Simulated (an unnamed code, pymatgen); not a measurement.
# Powder indexing, worked

A single-phase powder gives the lines below with Cu Kα1 X-rays, λ = 1.54056 Å. Its formula is BiMo.

The pattern is calculated, not measured: kinematic powder X-ray diffraction, neutral independent atoms without anomalous dispersion, Lorentz-polarisation factor of an unpolarised beam without monochromator (pymatgen; isotropic B of 0.19 Å² (Bi) and 0.19 Å² (Mo)). Listed are lines of intensity 1 or more between 5° and 105°.

2θ in degrees (relative intensity): 19.728 (14), 30.212 (10), 31.821 (36), 36.344 (100), 37.721 (5.8), 40.073 (19), 50.994 (5.2), 52.053 (18), 52.629 (8.6), 55.698 (2.0), 56.751 (1.9), 59.677 (23), 62.828 (10), 66.498 (4.2), 66.548 (2.4), 68.149 (7.8), 70.117 (1.1), 70.371 (14), 70.805 (2.0), 71.249 (1.0), 77.179 (11), 80.560 (5.0), 86.508 (2.1), 87.976 (8.2), 88.887 (8.1), 89.670 (4.0), 93.034 (1.1), 94.104 (1.1), 94.297 (1.1), 95.128 (3.6), 95.529 (7.2), 99.013 (1.1), 103.239 (6.8)

Find the lattice, the cell and the symmetry.

The lines index on orthorhombic axes, where 1/d² = h²/a² + k²/b² + l²/c². Least squares over the listed lines gives 1/a² = 0.082801, 1/b² = 0.031665 and 1/c² = 0.049461 Å⁻².

```
2θ (°)  1/d² obs  hkl  1/d² calc
19.728   0.04946  001    0.04946
30.212   0.11446  110    0.11447
31.821   0.12666  020    0.12666
36.344   0.16393  111    0.16393
37.721   0.17612  021    0.17612
40.073   0.19784  002    0.19784
50.994   0.31230  112    0.31231
52.053   0.32450  022    0.32450
52.629   0.33120  200    0.33120
55.698   0.36779  130    0.36779
56.751   0.38067  201    0.38066
59.677   0.41724  131    0.41725
62.828   0.45787  220    0.45786
66.498   0.50665  040    0.50664
66.548   0.50732  221    0.50732
68.149   0.52905  202    0.52905
70.117   0.55610  041    0.55610
70.371   0.55961  113    0.55961
```

(The table shows the first 18 lines; the rest index alike.) Cell: a = 3.4752 Å, b = 5.6196 Å, c = 4.4965 Å; volume 87.8 Å³. The axes may be named in another order, which changes the symbols below.

All indices obey h+k=2n, so the lattice is C-centred (C). The space group sets no further condition on zones or rows. Absences alone leave C222, Cmm2, C2mm, Cm2m and Cmmm; intensities must choose among them.

In the model, 2 formula units of BiMo fill the cell, 22.0 Å³ a site, density 11.53 g/cm³.

Structure used (BiMo, Cmmm (no. 65)):

```
site  atom    x  y    z
  2c    Bi  1/2  0  1/2
  2a    Mo    0  0    0
```

The structure is made up (other elements in a known structure type) and was relaxed with DFT (PBE) in that symmetry; it need not be stable. For this simulation it was changed by hand, without relaxation: the cell is strained.

Wall times of the underlying runs (BiMo), all on 4 threads of Arm Neoverse N1, shared host:

| program | run | level | atoms | k-mesh | cutoff | wall time |
| --- | --- | --- | --- | --- | --- | --- |
| pymatgen | X-ray powder pattern | – | – | – | – | 1.8 s |
| unnamed code | cell relaxation | PBE | 2 | 9×9×5 | 420 eV | 15 s |

[Logs are printed without paths, hosts, clocks, repeated set-up lines and the standing remarks that a program may print on its own settings, such as how far it seeks lower states.]

[A formula made up here can match a known compound.]
